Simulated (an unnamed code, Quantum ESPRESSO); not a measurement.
# Ir(111) under a row of overlayers, part 6 of 7

Which overlayers raise and which lower the work function of Ir(111), and does electronegativity predict it?

Quantum ESPRESSO 7.5; plane-wave DFT, LDA, GBRV ultrasoft pseudopotentials; geometry by the unnamed code with PAW datasets.

So far. Step 8 (Relaxation with the unnamed code, Au overlayer): The relaxation lowers the energy by 23 meV an atom. Held were the atoms numbered 1, 2 and 3; the forces quoted are those on the free ones. Step 9 (Self-consistent run, Au overlayer): More iterations help only where the error still falls; otherwise the mixing, the start or the set-up has to change.

## Step 10: Geometry from the unnamed code, Pd overlayer

Level of this step: plane-wave DFT, PBE, unnamed-code PAW (unnamed code).

System of this step: Ir(111), 5 layers, one monolayer of Pd on fcc sites. The cell holds 6 atoms: 5 Ir and 1 Pd. Cell: a = 2.715 Å, b = 2.715 Å, c = 27.868 Å, α = 90.0°, β = 90.0°, γ = 60.0°. It derives from Ir. Vacuum lies along c.

The input, input.yaml:

```yaml
crystal:
  lattice:
    - [2.7152900398, 0.0, 0.0]
    - [1.3576450199, 2.3515101531, 0.0]
    - [0.0, 0.0, 27.8681001348]
  atoms:
    - { symbol: Ir, position: [0.6666666667, 0.6666666667, 0.2978315694] }
    - { symbol: Ir, position: [0.0, 0.0, 0.3773857917] }
    - { symbol: Ir, position: [0.3333333333, 0.3333333333, 0.4569400141] }
    - { symbol: Ir, position: [0.6666666667, 0.6666666667, 0.5364942364] }
    - { symbol: Ir, position: [0.0, 0.0, 0.6160484587] }
    - { symbol: Pd, position: [0.3333333333, 0.3333333333, 0.6992977648] }
kpoints:
  mp_grid: { grid: [12, 12, 1] }
hamiltonian:
  xc: pbe
scf:
  occupations: { method: fermi_dirac, width: 0.1 }
  convergence: { dr2_threshold: 1.0e-08 }
efield:
  axis: 3
  dipole_correction: true
  ramp_position: 0.97
  ramp_width: 0.04
relax:
  f_tol: 0.01
  constraints: [{ sites: [0, 1, 2] }]
output:
  write_potential: true
  write_density: true
  volumetric_format: npy
```

Launch:

```bash
> dft run input.yaml --threads 4 --pin off --max-ram 8192MiB --backend cpu --events-out ev --progress --plain --runs-dir out
```

Numbers of over 12 decimals in the logs are rounded to 6 here.

Output:

```text
[...]
Crystal: 6 atoms, lattice volume = 177.939 Å³
Basis set: ecut = 420 eV, 3519 PW (Γ), exchange–correlation on 40×40×384 points (8 copies of the dense FFT grid, shifted against one another)
Bands: 62, of which v1, the nominal top of the filled ones, is band 52 counted from 1 (51 counted from 0)
Symmetry: 6 space group operations
[...]
atoms:
    - { symbol: Ir, position: [0.666667, 0.666667, 0.2978315694] }
    - { symbol: Ir, position: [0.0, 0.0, 0.377386] }
    - { symbol: Ir, position: [0.333333, 0.333333, 0.4569400141] }
    - { symbol: Ir, position: [0.666667, 0.666667, 0.537834] }
    - { symbol: Ir, position: [5.557031741008682e-19, 0, 0.616471] }
    - { symbol: Pd, position: [0.333333, 0.333333, 0.699047] }
[key lines of the parts left out:]
SCF converged after 8 iterations
Free energy (F): -66647.981859 eV
Fermi energy:    9.166634 eV
Dipole field:    D = 0.018572 V/Å  (p = 0.018263 e·Å, saw-weighted, corrected)
Work function:   Φ+ = 4.9937 eV   Φ− = 5.5113 eV
```

Wall time 13 s (4 threads of Arm Neoverse V2, shared host); peak memory 0.58 GiB; 51 s of CPU time.

Step by step:

```tsv
step	energy less that of the first step (eV)	largest force component (eV/Å)
1	0.0000	0.5458
2	0.0009	0.5044
3	-0.0102	0.0081
```

Relaxation step 2 was tried and not accepted.

The atoms that moved most (Å):

```tsv
atom	dx	dy	dz	length
Ir4	0.000	0.000	0.037	0.037
Ir5	0.000	0.000	0.012	0.012
Pd6	0.000	0.000	-0.007	0.007
```

Final coordinates:

```cif
data_structure
_symmetry_space_group_name_H-M 'P 1'
_symmetry_Int_Tables_number 1
_cell_length_a 2.7153
_cell_length_b 2.7153
_cell_length_c 27.8681
_cell_angle_alpha 90.000
_cell_angle_beta 90.000
_cell_angle_gamma 60.000
_cell_volume 177.94
loop_
_atom_site_label
_atom_site_type_symbol
_atom_site_fract_x
_atom_site_fract_y
_atom_site_fract_z
_atom_site_occupancy
Ir1 Ir 0.66667 0.66667 0.29783 1
Ir2 Ir 0.00000 0.00000 0.37739 1
Ir3 Ir 0.33333 0.33333 0.45694 1
Ir4 Ir 0.66667 0.66667 0.53783 1
Ir5 Ir 0.00000 0.00000 0.61647 1
Pd6 Pd 0.33333 0.33333 0.69905 1
```

The relaxation lowers the energy by 2 meV an atom. Held were the atoms numbered 1, 2 and 3; the forces quoted are those on the free ones.

Numbers from this step:

```
free energy                     : -66647.9819 eV
energy at zero smearing         : -66647.8762 eV
smearing term TS                : 0.2114 eV
Fermi energy                    : 9.167 eV
work function of the upper face : 4.994 eV
work function of the lower face : 5.511 eV
dipole along the normal         : 0.01826 e·Å
```

## Step 11: SCF with pw.x, Pd overlayer

Level of this step: plane-wave DFT, LDA, GBRV ultrasoft pseudopotentials (Quantum ESPRESSO 7.5).

The input, Pd.esm.in:

```
&control
  prefix = 'Pd.esm'
  outdir = './out'
  pseudo_dir = './pseudo'
  calculation = 'scf'
  tprnfor = .true.
/
&system
  ibrav = 0
  nat = 6
  ntyp = 2
  ecutwfc = 40
  ecutrho = 200
  occupations = 'smearing'
  smearing = 'mv'
  degauss = 0.02
  assume_isolated = 'esm'
  esm_bc = 'bc1'
/
&electrons
  conv_thr = 1e-07
  mixing_beta = 0.4
  electron_maxstep = 120
  mixing_mode = 'local-TF'
/
ATOMIC_SPECIES
  Ir  192.2170  ir_lda_v1.2.uspp.F.UPF
  Pd  106.4200  pd_lda_v1.4.uspp.F.UPF
CELL_PARAMETERS angstrom
  2.71529003979442 0.00000000000000 0.00000000000000
  1.35764501989721 2.35151015310483 0.00000000000000
  0.00000000000000 0.00000000000000 27.86810013480000
ATOMIC_POSITIONS crystal
  Ir  0.666666666667 0.666666666667 -0.200607716636
  Ir  0.000000000000 0.000000000000 -0.121053494336
  Ir  0.333333333333 0.333333333333 -0.041499271936
  Ir  0.666666666667 0.666666666667 0.039394726823
  Ir  0.000000000000 -0.000000000000 0.118031522319
  Pd  0.333333333333 0.333333333333 0.200607716636
K_POINTS automatic
  12 12 1 0 0 0
```

Launch:

```bash
> OMP_NUM_THREADS=1 mpirun -n 4 pw.x -nk 4 -in Pd.esm.in > Pd.esm.out
```

Output:

```text
[banner, memory and clock lines left out]
Program PWSCF v.7.5 starts

          URL

     Message from routine setup:
     using ibrav=0 with symmetry is DISCOURAGED, use correct ibrav instead

     G-vector sticks info

     bravais-lattice index     =            0
     lattice parameter (alat)  =       5.1312  a.u.
     unit-cell volume          =    1200.7900 (a.u.)^3
     number of atoms/cell      =            6
     number of atomic types    =            2
     number of electrons       =        91.00
     number of Kohn-Sham states=           55
     kinetic-energy cutoff     =      40.0000  Ry
     charge density cutoff     =     200.0000  Ry
     scf convergence threshold =      1.0E-07
     mixing beta               =       0.4000
     number of iterations used =            8  local-TF  mixing
     Exchange-correlation=  SLA  PZ   NOGX NOGC
                           (   1   1   0   0   0   0   0)

     Effective Screening Medium Method
     Boundary Conditions: Vacuum-Slab-Vacuum
     total charge in unit cell        =   0.0000
     grid points for fit at edges     =        4

     celldm(1)=   5.131155  celldm(2)=   0.000000  celldm(3)=   0.000000
     celldm(4)=   0.000000  celldm(5)=   0.000000  celldm(6)=   0.000000

     crystal axes: (cart. coord. in units of alat)
               a(1) = (   1.000000   0.000000   0.000000 )
               a(2) = (   0.500000   0.866025   0.000000 )
               a(3) = (   0.000000   0.000000  10.263397 )

     reciprocal axes: (cart. coord. in units 2 pi/alat)
               b(1) = (  1.000000 -0.577350  0.000000 )
               b(2) = (  0.000000  1.154701  0.000000 )
               b(3) = (  0.000000  0.000000  0.097434 )

     PseudoPot. # 1 for Ir read from file:
     ./pseudo/ir_lda_v1.2.uspp.F.UPF
     Pseudo is Ultrasoft + core correction, Zval = 15.0
     Generated by new atomic code, or converted to UPF format
     Using radial grid of  983 points,  7 beta functions with:
                l(1) =   0
                l(2) =   0
                l(3) =   1
                l(4) =   1
                l(5) =   1
                l(6) =   2
                l(7) =   2
     Q(r) pseudized with  8 coefficients,  rinner =    1.400   1.400   1.400
                                                       1.400   1.400

     PseudoPot. # 2 for Pd read from file:
     ./pseudo/pd_lda_v1.4.uspp.F.UPF
     Pseudo is Ultrasoft + core correction, Zval = 16.0
     Generated by new atomic code, or converted to UPF format
     Using radial grid of  887 points,  6 beta functions with:
                l(1) =   0
                l(2) =   0
                l(3) =   1
                l(4) =   1
                l(5) =   2
                l(6) =   2
     Q(r) pseudized with  8 coefficients,  rinner =    1.130   1.130   1.130
                                                       1.130   1.130

     atomic species   valence    mass     pseudopotential
     Ir               15.00   192.21700     Ir( 1.00)
     Pd               16.00   106.42000     Pd( 1.00)

      6 Sym. Ops. (no inversion) found

   Cartesian axes

     site n.     atom                  positions (alat units)
         1        Ir     tau(   1) = (   1.0000000   0.5773503  -2.0589167  )
         2        Ir     tau(   2) = (   0.0000000   0.0000000  -1.2424201  )
         3        Ir     tau(   3) = (   0.5000000   0.2886751  -0.4259235  )
         4        Ir     tau(   4) = (   1.0000000   0.5773503   0.4043237  )
         5        Ir     tau(   5) = (   0.0000000   0.0000000   1.2114044  )
         6        Pd     tau(   6) = (   0.5000000   0.2886751   2.0589167  )

     number of k points=    19  Marzari-Vanderbilt smearing, width (Ry)=  0.0200
                       cart. coord. in units 2pi/alat
        k(    1) = (   0.0000000   0.0000000   0.0000000), wk =   0.0138889
        k(    2) = (   0.0000000   0.0962250   0.0000000), wk =   0.0833333
        k(    3) = (   0.0000000   0.1924501   0.0000000), wk =   0.0833333
        k(    4) = (   0.0000000   0.2886751   0.0000000), wk =   0.0833333
        k(    5) = (   0.0000000   0.3849002   0.0000000), wk =   0.0833333
        k(    6) = (   0.0000000   0.4811252   0.0000000), wk =   0.0833333
        k(    7) = (   0.0000000  -0.5773503   0.0000000), wk =   0.0416667
        k(    8) = (   0.0833333   0.1443376   0.0000000), wk =   0.0833333
        k(    9) = (   0.0833333   0.2405626   0.0000000), wk =   0.1666667
        k(   10) = (   0.0833333   0.3367877   0.0000000), wk =   0.1666667
        k(   11) = (   0.0833333   0.4330127   0.0000000), wk =   0.1666667
        k(   12) = (   0.0833333  -0.6254628   0.0000000), wk =   0.1666667
        k(   13) = (   0.1666667   0.2886751   0.0000000), wk =   0.0833333
        k(   14) = (   0.1666667   0.3849002   0.0000000), wk =   0.1666667
        k(   15) = (   0.1666667  -0.6735753   0.0000000), wk =   0.1666667
        k(   16) = (   0.1666667  -0.5773503   0.0000000), wk =   0.0833333
        k(   17) = (   0.2500000  -0.7216878   0.0000000), wk =   0.0833333
        k(   18) = (   0.2500000  -0.6254628   0.0000000), wk =   0.1666667
        k(   19) = (   0.3333333  -0.5773503   0.0000000), wk =   0.0277778

     Dense  grid:    57507 G-vectors     FFT dimensions: (  24,  24, 240)

     Smooth grid:    41127 G-vectors     FFT dimensions: (  24,  24, 216)

     Initial potential from superposition of free atoms

     starting charge      87.9999, renormalised to      91.0000

     negative rho (up, down):  1.915E+00 0.000E+00
     Starting wfcs are   72 randomized atomic wfcs

     Self-consistent Calculation

     iteration #  1     ecut=    40.00 Ry     beta= 0.40
     Davidson diagonalization with overlap
     ethr =  1.00E-02,  avg # of iterations =  1.8

     negative rho (up, down):  1.808E+00 0.000E+00

     total energy              =   -1107.05484938 Ry
     estimated scf accuracy    <     153.76778153 Ry

     iteration #  2     ecut=    40.00 Ry     beta= 0.40
     Davidson diagonalization with overlap
     ethr =  1.00E-02,  avg # of iterations =  1.0

     negative rho (up, down):  1.696E+00 0.000E+00

     total energy              =   -1108.13030842 Ry
     estimated scf accuracy    <       5.20287692 Ry

     iteration #  3     ecut=    40.00 Ry     beta= 0.40
     Davidson diagonalization with overlap
     ethr =  5.72E-03,  avg # of iterations =  1.0

     negative rho (up, down):  1.577E+00 0.000E+00

     total energy              =   -1107.67639439 Ry
     estimated scf accuracy    <       1.94849486 Ry

[...]
-55.5719 -55.4727 -55.4472 -55.3653 -55.3548 -55.3236 -55.2886 -55.1532
   -55.1372 -55.0905 -55.0815 -55.0120 -54.9681 -54.9402 -54.8576 -54.7567
   -54.6257 -54.5909 -14.5895 -13.8152 -12.7465 -12.1999 -11.8863 -11.1008
   -10.8067 -10.5655 -10.4847 -10.1786  -9.9706  -9.7198  -9.3810  -9.1943
    -8.9558  -8.8580  -8.7584  -8.5378  -8.2313  -8.0444  -7.8562  -7.7731
    -7.6777  -7.5021  -7.3674  -7.1780  -6.9843  -6.7509  -6.4271  -6.2475
    -5.8700  -5.5956  -5.0961  -4.8198  -3.7192  -2.2851  -0.9018

          k = 0.0833 0.3368 0.0000 (  5140 PWs)   bands (ev):

   -55.5574 -55.5383 -55.4972 -55.4373 -55.4223 -55.3813 -55.3443 -55.2387
   -55.1949 -55.1491 -55.1285 -55.0831 -55.0068 -54.9538 -54.8980 -54.8867
   -54.6332 -54.6169 -13.6202 -13.0768 -12.4747 -12.0522 -11.7084 -11.5204
   -11.1063 -10.7247 -10.3995 -10.2086  -9.9128  -9.7639  -9.3273  -9.1052
    -9.0022  -8.8745  -8.6744  -8.4933  -8.1331  -7.9445  -7.5091  -7.4071
    -7.1387  -6.9365  -6.6359  -6.4794  -6.2476  -5.9415  -5.7741  -5.5998
    -5.4502  -5.2794  -4.9683  -4.2651  -2.8551  -1.2786   0.4619

          k = 0.0833 0.4330 0.0000 (  5165 PWs)   bands (ev):

   -55.6361 -55.6172 -55.5666 -55.5351 -55.4388 -55.4038 -55.3487 -55.2843
   -55.2333 -55.1980 -55.1848 -55.1104 -55.0402 -54.9886 -54.9650 -54.9323
   -54.6690 -54.6101 -13.1861 -12.8148 -12.6054 -12.3097 -12.1525 -11.7615
   -11.5318 -10.8284 -10.5090 -10.0542  -9.5761  -9.5089  -9.2663  -9.0264
    -8.9588  -8.6861  -8.2920  -7.9532  -7.4985  -7.3590  -7.1299  -6.8656
    -6.3796  -6.1828  -6.0304  -5.9205  -5.4795  -5.2023  -5.0858  -4.7105
    -4.5623  -4.3025  -4.1920  -3.4122  -1.8742  -0.2690   1.4814

          k = 0.0833-0.6255 0.0000 (  5147 PWs)   bands (ev):

   -55.6963 -55.6674 -55.6311 -55.5821 -55.4653 -55.4172 -55.3268 -55.2917
   -55.2532 -55.2261 -55.2100 -55.1299 -55.0628 -55.0365 -54.9715 -54.9528
   -54.6896 -54.6062 -13.1619 -13.0120 -12.5848 -12.5090 -12.3761 -11.9208
   -11.7477 -10.9106 -10.5637 -10.1357  -9.8052  -9.4204  -9.1945  -9.0959
    -8.6118  -8.4212  -8.0009  -7.4959  -7.3688  -6.6583  -6.4408  -6.2722
    -5.8624  -5.6490  -5.2693  -5.1425  -5.1113  -4.9011  -4.7230  -4.3677
    -3.5904  -2.8608  -2.5661  -2.2662  -1.2867  -0.3131   1.3083

          k = 0.1667 0.2887 0.0000 (  5123 PWs)   bands (ev):

   -55.5407 -55.5263 -55.4771 -55.4210 -55.3942 -55.3869 -55.3445 -55.2298
   -55.2057 -55.1446 -55.1068 -55.0723 -55.0210 -54.9527 -54.9065 -54.8555
   -54.6435 -54.6174 -13.6228 -13.0444 -12.2228 -11.5353 -11.3821 -11.2045
   -11.0260 -10.9846 -10.6503 -10.3360 -10.2213  -9.8768  -9.5577  -9.4577
    -9.2768  -9.0987  -8.8291  -8.4407  -8.2369  -8.0755  -7.7753  -7.6074
    -7.2866  -6.8786  -6.7718  -6.6722  -6.2717  -5.8450  -5.7098  -5.6512
    -5.4514  -5.3382  -5.0958  -4.2211  -2.8862  -1.3340   0.4365

          k = 0.1667 0.3849 0.0000 (  5131 PWs)   bands (ev):

   -55.5967 -55.5678 -55.5186 -55.4941 -55.4384 -55.4210 -55.3496 -55.2782
   -55.2639 -55.2103 -55.1572 -55.1056 -55.0679 -54.9750 -54.9499 -54.9434
   -54.6998 -54.6103 -12.8025 -12.4981 -12.1882 -11.8037 -11.5870 -11.3344
   -11.0669 -10.7088 -10.5244 -10.2532 -10.0595  -9.7371  -9.5886  -9.5299
    -9.2215  -8.9487  -8.6142  -8.4980  -8.2548  -7.9419  -7.5437  -7.3053
    -7.1620  -6.9010  -6.3914  -6.2888  -5.6505  -5.0776  -5.0416  -4.6873
    -4.3382  -4.1778  -3.9912  -3.1962  -1.7801  -0.2388   1.7296

          k = 0.1667-0.6736 0.0000 (  5148 PWs)   bands (ev):

   -55.6471 -55.6287 -55.5782 -55.5394 -55.4565 -55.4324 -55.3501 -55.3013
   -55.2888 -55.2622 -55.1947 -55.1269 -55.1023 -55.0054 -55.0014 -54.9670
   -54.7423 -54.6051 -12.6465 -12.5571 -12.0764 -11.9783 -11.8700 -11.5036
   -11.2183 -10.8004 -10.4509 -10.2215  -9.9588  -9.6649  -9.4507  -9.1195
    -8.9076  -8.7475  -8.3584  -8.2195  -7.6867  -7.5357  -7.4694  -7.0129
    -6.5297  -6.3862  -6.1154  -6.0299  -5.4312  -4.9003  -4.7739  -4.3655
    -2.9082  -2.6446  -2.3503  -1.5717  -0.3138   1.1325   1.3015

          k = 0.1667-0.5774 0.0000 (  5127 PWs)   bands (ev):

   -55.6694 -55.6483 -55.6041 -55.5544 -55.4664 -55.4425 -55.3310 -55.3249
   -55.2938 -55.2780 -55.2079 -55.1273 -55.1218 -55.0233 -55.0151 -54.9722
   -54.7580 -54.6032 -12.6678 -12.6477 -12.0868 -12.0404 -11.9514 -11.5729
   -11.2457 -10.8023 -10.4725 -10.2985 -10.0719  -9.5474  -9.3659  -9.0812
    -8.7600  -8.5534  -8.4090  -8.0009  -7.5545  -7.2138  -7.1091  -6.8523
    -6.1947  -6.0496  -5.7967  -5.4834  -5.2960  -5.1057  -4.8586  -4.5542
    -1.8669  -1.4180  -1.0294  -0.7651  -0.4251  -0.1316   1.3088

          k = 0.2500-0.7217 0.0000 (  5131 PWs)   bands (ev):

   -55.6193 -55.5957 -55.5427 -55.5143 -55.4755 -55.4283 -55.3781 -55.3197
   -55.3107 -55.2556 -55.1741 -55.1557 -55.1081 -55.0352 -54.9753 -54.9661
   -54.7773 -54.6046 -12.2480 -12.2064 -11.8749 -11.7151 -11.3312 -11.1693
   -10.9070 -10.7229 -10.4762 -10.2587 -10.0780  -9.9009  -9.7376  -9.3536
    -9.2759  -8.7207  -8.5960  -8.3935  -8.2264  -7.8539  -7.6554  -7.2541
    -7.1004  -6.9435  -6.5605  -6.1375  -5.4564  -4.8593  -4.6952  -4.3789
    -2.6942  -2.6108  -2.2065  -1.3230  -0.0361   1.3184   2.2321

          k = 0.2500-0.6255 0.0000 (  5126 PWs)   bands (ev):

   -55.6232 -55.6020 -55.5511 -55.5187 -55.5047 -55.4429 -55.3984 -55.3730
   -55.3258 -55.2703 -55.1984 -55.1678 -55.1318 -55.0762 -54.9824 -54.9731
   -54.8342 -54.6013 -12.2189 -12.0434 -11.6788 -11.5456 -11.3438 -11.1405
   -10.9286 -10.7200 -10.5919 -10.2157 -10.1648  -9.7353  -9.5679  -9.2232
    -9.0613  -8.6992  -8.4791  -8.1736  -7.9907  -7.8938  -7.4932  -7.2305
    -6.9082  -6.6651  -6.2634  -5.8563  -5.4039  -5.1060  -4.9447  -4.6869
    -1.3892  -0.9402  -0.3112   0.0965   0.6352   1.0811   1.3086

          k = 0.3333-0.5774 0.0000 (  5085 PWs)   bands (ev):

   -55.5804 -55.5726 -55.5432 -55.5268 -55.4987 -55.4723 -55.4364 -55.4148
   -55.3258 -55.2806 -55.2086 -55.1749 -55.1264 -55.1215 -54.9754 -54.9367
   -54.9074 -54.5999 -11.8057 -11.7569 -11.7179 -11.2686 -11.1890 -11.1880
   -10.8659 -10.7944 -10.5264 -10.2076  -9.9850  -9.6670  -9.5464  -9.4336
    -9.0517  -8.6006  -8.5587  -8.3561  -8.3170  -7.4454  -7.4027  -7.2936
    -7.2101  -6.9525  -6.2658  -5.6641  -5.4396  -5.2254  -5.1943  -5.1163
    -0.3301  -0.2731  -0.0825   0.3445   0.5371   1.3651   1.7452

     the Fermi energy is    -5.6550 ev

!    total energy              =   -1108.06910758 Ry
     estimated scf accuracy    <          7.2E-09 Ry
     smearing contrib. (-TS)   =       0.00061167 Ry
     internal energy E=F+TS    =   -1108.06971925 Ry

     The total energy is F=E-TS. E is the sum of the following terms:
     one-electron contribution =   38326.87996878 Ry
     hartree contribution      =  -19176.47911677 Ry
     xc contribution           =    -282.22612545 Ry
     ewald contribution        =  -19976.24444582 Ry

     convergence has been achieved in  32 iterations

     negative rho (up, down):  1.626E+00 0.000E+00

     Forces acting on atoms (cartesian axes, Ry/au):

     atom    1 type  1   force =     0.00000000    0.00000000    0.03204762
     atom    2 type  1   force =     0.00000000    0.00000000   -0.00950083
     atom    3 type  1   force =     0.00000000    0.00000000    0.00255102
     atom    4 type  1   force =    -0.00000000   -0.00000000    0.00270048
     atom    5 type  1   force =     0.00000000    0.00000000   -0.00513817
     atom    6 type  2   force =     0.00000000    0.00000000   -0.02275572

     Total force =     0.040931     Total SCF correction =     0.000780

     XML data file, charge density, pseudopotentials, collected wavefunctions

Note: The following floating-point exceptions are signalling: IEEE_DIVIDE_BY_ZERO IEEE_UNDERFLOW_FLAG
Note: The following floating-point exceptions are signalling: IEEE_DIVIDE_BY_ZERO IEEE_UNDERFLOW_FLAG
Note: The following floating-point exceptions are signalling: IEEE_DIVIDE_BY_ZERO IEEE_UNDERFLOW_FLAG
Note: The following floating-point exceptions are signalling: IEEE_DIVIDE_BY_ZERO IEEE_UNDERFLOW_FLAG
```

Read from the output:

| Quantity | Value |
| --- | --- |
| free energy | -15076.0482 eV |
| Fermi energy | -5.655 eV |
| vacuum line at the lower end of the cell, over the Fermi level | 5.879 eV |
| vacuum line at the upper end of the cell, over the Fermi level | 5.431 eV |

The potential energy, planar mean oscillates, so the rows of the table below give means over windows of 2.27 Å about each position, cut where the curve ends. Its maxima inside the range that stand out by 2 % of the span (Å: eV): -4.5: -1.28, -2.2: -1.58, 0.0: -1.21, 2.2: -1.71, 4.5: 0.340. Its minima: -5.6: -26.4, -3.4: -26.9, -1.2: -26.7, 1.1: -26.8, 3.2: -26.6, 5.6: -12.5.

Electrostatic potential energy of an electron; zero at the Fermi level. Table of potential energy, planar mean by z; means over each step:

z (Å), potential energy, planar mean (eV) and a bar from the least value:
```
   -12.79        5.9 ##############################
   -10.53        5.9 ##############################
    -8.26        5.7 ##############################
    -5.99      -11.6 ###
    -3.72      -13.6 
    -1.45      -13.5 
     0.82      -13.5 
     3.09      -13.4 
     5.36       -6.1 ############
     7.63        4.6 ############################
     9.90        5.4 #############################
    12.17        5.4 #############################
```

The covered face stands at 5.43 eV against 5.90 eV when clean.

Inside the slab this potential holds the local part of the pseudopotentials, which can be repulsive at the nuclei; only its value in the vacuum has a meaning of its own.

[end of part 6 of 7]

[Logs are printed without paths, hosts, clocks, repeated set-up lines and the standing remarks that a program may print on its own settings, such as how far it seeks lower states.]

[Hosts, paths, dates, database ids (printed as entryN), source tags and the programs' standing remarks are cut or masked in the printed files.]

[Maps of the electrostatic potential energy from the unnamed code leave out the sawtooth potential of an applied field or a dipole correction, so their vacuum need not be flat; planar profiles and work functions include it.]
